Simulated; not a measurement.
# TiSe2 (1H sheet): how robust is the cRPA U?, part 2 of 2

Wanted: the sensitivity and cost of U and J for TiSe2 (1H sheet).

Constrained RPA on PBE, plane waves, PAW.

So far. Step 4 (Changed: 3×3×1 mesh): On the Ti d shell, screening brings the on-site interaction from 12.2 eV down to U = 1.85 eV. Step 5 (Changed: smooth pair densities): On the Ti d shell, screening brings the on-site interaction from 12.2 eV down to U = 2.02 eV.

## 7. Changed: a keyword of another program

File input.yaml:

```yaml
crystal:
  lattice:
    - [-3.02516119, 1.74657763, 0.0]
    - [0.0, -3.49315525, 0.0]
    - [0.0, 0.0, 30.36808379]
  atoms:
    - { symbol: Ti, position: [0.0, 0.0, 0.3120989803] }
    - { symbol: Se, position: [0.3333333333, 0.6666666667, 0.3654048263] }
    - { symbol: Se, position: [0.3333333333, 0.6666666667, 0.2587931343] }
  periodic: [true, true, false]
kpoints:
  mp_grid: { grid: [12, 12, 1] }
hamiltonian:
  xc: pbe
scf:
  occupations: { method: gaussian, width: 0.08 }
  n_extra_bands: 19
  max_iter: 150
  lower_state_search: "off"
output:
  crpa:
    kmesh: [6, 6, 1]
    target_bands: [c1, c5]
    projections: [{ species: Ti, l: d, shell: 3 }]
    NCRPA_BANDS: 1
```

Started as:

```
$ dft run input.yaml --threads 8 --pin off --max-ram 14745MiB --backend cpu --events-out ev --progress --plain --runs-dir out
```

Numbers of over 12 decimals in the logs are rounded to 6 here.

The program printed:

```text
Error: YAML parse error: error: line 25 column 5: unknown field `NCRPA_BANDS`, expected one of accuracy, bounded_pairs, pair_densities, n_empty_bands, n_guard_bands, ecut_chi, kmesh, target_bands, projections
  --> <input>:25:5
   |
23 |     target_bands: [c1, c5]
24 |     projections: [{ species: Ti, l: d, shell: 3 }]
25 |     NCRPA_BANDS: 1
   |     ^ unknown field `NCRPA_BANDS`, expected one of accuracy, bounded_pairs, pair_densities, n_empty_bands, n_guard_bands, ecut_chi, kmesh, target_bands, projections
```

Run time: 0.02 s. Hardware: 8 threads of Arm Neoverse V2, shared host; peak memory 0.023 GiB.

The program refused the input before any cycle.

The program's message: “Error: YAML parse error: error: line 25 column 5: unknown field `NCRPA_BANDS`, expected one of accuracy, bounded_pairs, pair_densities, n_empty_bands, n_guard_bands, ecut_chi, kmesh, target_bands, pro …”

The fault put into this input: a keyword of another program.

## 8. Changed: PBEsol

This step: constrained RPA on PBEsol, plane waves, PAW.

Edit input.yaml of step 7 so:

```diff
@@ -13,3 +13,3 @@
 hamiltonian:
-  xc: pbe
+  xc: pbesol
 scf:
@@ -24,2 +24 @@
     projections: [{ species: Ti, l: d, shell: 3 }]
-    NCRPA_BANDS: 1
```

The program printed:

```text
[...]
Crystal: 3 atoms, lattice volume = 320.910 Å³
Basis set: ecut = 420 eV, 6239 PW (Γ)
Bands: 41, of which v1, the nominal top of the filled ones, is band 22 counted from 1 (21 counted from 0)
Symmetry: 12 space group operations
[...]
k-points: 19 of 144 (time reversal used)
[...]
χ-basis size per q: N_G = 1125..1191
[...]
screened: U = 1.9510 eV, U' = 1.4039 eV, J = 0.2519 eV
      screened d-shell averages: U_bar = F0 = 1.5133 eV, J_bar = 0.3613 eV
      screened, to within: U = 3.1e-3 eV, U' = 3.1e-3 eV, J = 5.1e-4 eV
      screened d-shell averages, to within: U_bar = 2.2e-3 eV, J_bar = 7.5e-4 eV
      bare: V = 12.1334 eV, V' = 11.2864 eV, J = 0.3818 eV
      bare d-shell averages: V_bar = F0 = 11.4558 eV, J_bar = 0.5512 eV
[...]
[key lines of the parts left out:]
SCF converged after 7 iterations
Free energy (F): -13325.257441 eV
Fermi energy:    -5.941628 eV
```

Elapsed: 2.2 min, on 8 threads; peak memory 2.9 GiB.

Numbers from this step:

* U: 1.951 eV
* U prime (inter-orbital): 1.404 eV
* J: 0.2519 eV
* bare V: 12.13 eV
* bare J: 0.3818 eV
* stated bound on U: 0.003076 eV
* U over bare V: 0.1608
* electrons in the window: 0
* head of the constrained inverse dielectric matrix: 0.3958
* least eigenvalue of the projection's overlap: 0.4230
* target functions: 5
* bands in the sums: 54
* width of the target bands: 3.467 eV
* weight of the projected orbitals in the window: 0.6818

On the Ti d shell, screening brings the on-site interaction from 12.1 eV down to U = 1.95 eV.

## 9. Changed: strain -1.5%

This step: constrained RPA on PBE, plane waves, PAW.

The cell differs from the one that the last finished run ended in (a 3.493 → 3.441 Å, b 3.493 → 3.441 Å).

Edit input.yaml of step 8 so:

```diff
@@ -2,4 +2,4 @@
   lattice:
-    - [-3.02516119, 1.74657763, 0.0]
-    - [0.0, -3.49315525, 0.0]
+    - [-2.9797837721, 1.7203789656, 0.0]
+    - [0.0, -3.4407579212, 0.0]
     - [0.0, 0.0, 30.36808379]
@@ -13,3 +13,3 @@
 hamiltonian:
-  xc: pbesol
+  xc: pbe
 scf:
@@ -24 +24,6 @@
     projections: [{ species: Ti, l: d, shell: 3 }]
+  local_orbitals:
+    kmesh: [12, 12, 1]
+    orbitals: [{ species: Ti, l: d, shell: 3 }]
+    window: { bands: [c1, c5] }
+    seedname: lo
```

The program printed:

```text
[...]
Crystal: 3 atoms, lattice volume = 311.355 Å³
Basis set: ecut = 420 eV, 6017 PW (Γ)
Bands: 41, of which v1, the nominal top of the filled ones, is band 22 counted from 1 (21 counted from 0)
Symmetry: 12 space group operations
[...]
k-points: 19 of 144 (time reversal used)
[...]
χ-basis size per q: N_G = 1109..1155
[...]
screened: U = 1.8907 eV, U' = 1.3474 eV, J = 0.2511 eV
      screened d-shell averages: U_bar = F0 = 1.4561 eV, J_bar = 0.3598 eV
      screened, to within: U = 2.9e-3 eV, U' = 2.9e-3 eV, J = 5.1e-4 eV
      screened d-shell averages, to within: U_bar = 2.0e-3 eV, J_bar = 7.5e-4 eV
      bare: V = 12.0770 eV, V' = 11.2388 eV, J = 0.3794 eV
      bare d-shell averages: V_bar = F0 = 11.4064 eV, J_bar = 0.5471 eV
[...]
[key lines of the parts left out:]
SCF converged after 8 iterations
Free energy (F): -13440.816808 eV
Fermi energy:    -5.813176 eV
```

The job ended after 2 min (8 threads; peak memory 2.9 GiB).

This step gave:

```
U                                                 : 1.891 eV
U prime (inter-orbital)                           : 1.347 eV
J                                                 : 0.2511 eV
bare V                                            : 12.08 eV
bare J                                            : 0.3794 eV
stated bound on U                                 : 0.002872 eV
U over bare V                                     : 0.1566
electrons in the window                           : 0
head of the constrained inverse dielectric matrix : 0.3738
least eigenvalue of the projection's overlap      : 0.4122
target functions                                  : 5
bands in the sums                                 : 54
r.m.s. miss of the model bands                    : 0.001668 eV
width of the target bands                         : 3.615 eV
weight of the projected orbitals in the window    : 0.6765
```

On the Ti d shell, screening brings the on-site interaction from 12.1 eV down to U = 1.89 eV.

## 10. Side by side

Times are wall times on 8 threads of Arm Neoverse V2, shared host, good to a factor of about two.

```tsv
run	bare V (eV)	U (eV)	J (eV)	bound on U (eV)	width (eV)	time
target window	12.20	2.014	0.255	0.0032	3.39	2.3 min
9×9×1 mesh	12.17	2.073	0.254	0.0033	3.39	7.3 min
3×3×1 mesh	12.24	1.853	0.246	0.0036	3.39	32 s
smooth pair densities	12.20	2.023	0.259	0.0023	3.39	2 min
PBEsol	12.13	1.951	0.252	0.0031	3.47	2.2 min
strain -1.5%	12.08	1.891	0.251	0.0029	3.62	2 min
```

## 11. Outcome

| Item | Value |
| --- | --- |
| target window | U 2.01 eV, J 0.25 eV |
| 9×9×1 mesh | U 2.07 eV, J 0.25 eV |
| 3×3×1 mesh | U 1.85 eV, J 0.25 eV |
| smooth pair densities | U 2.02 eV, J 0.26 eV |
| PBEsol | U 1.95 eV, J 0.25 eV |
| strain -1.5% | U 1.89 eV, J 0.25 eV |

In words: 9×9×1 mesh moves U by +0.06 eV at 3.2 times the time. 3×3×1 mesh moves U by −0.16 eV at 0.23 times the time. Smooth pair densities moves U by +0.01 eV. PBEsol moves U by −0.06 eV. Strain -1.5% moves U by −0.12 eV. The printed bound covers the solver alone, not the mesh. The parent state is non-magnetic and the interaction static (zero frequency); U depends on the window and the orbitals, so it belongs to this model alone.

[Paths, hosts, dates, memory and timing lines, banners, echoed tables and standing remarks are left out of the program output.]

[Logs are printed without paths, hosts, clocks, repeated set-up lines and the standing remarks that a program may print on its own settings, such as how far it seeks lower states.]

[Runs of the session that timed out or met a known fault of the program may be left out.]

[Hosts, paths, dates, database ids (printed as entryN), source tags and the programs' standing remarks are cut or masked in the printed files.]
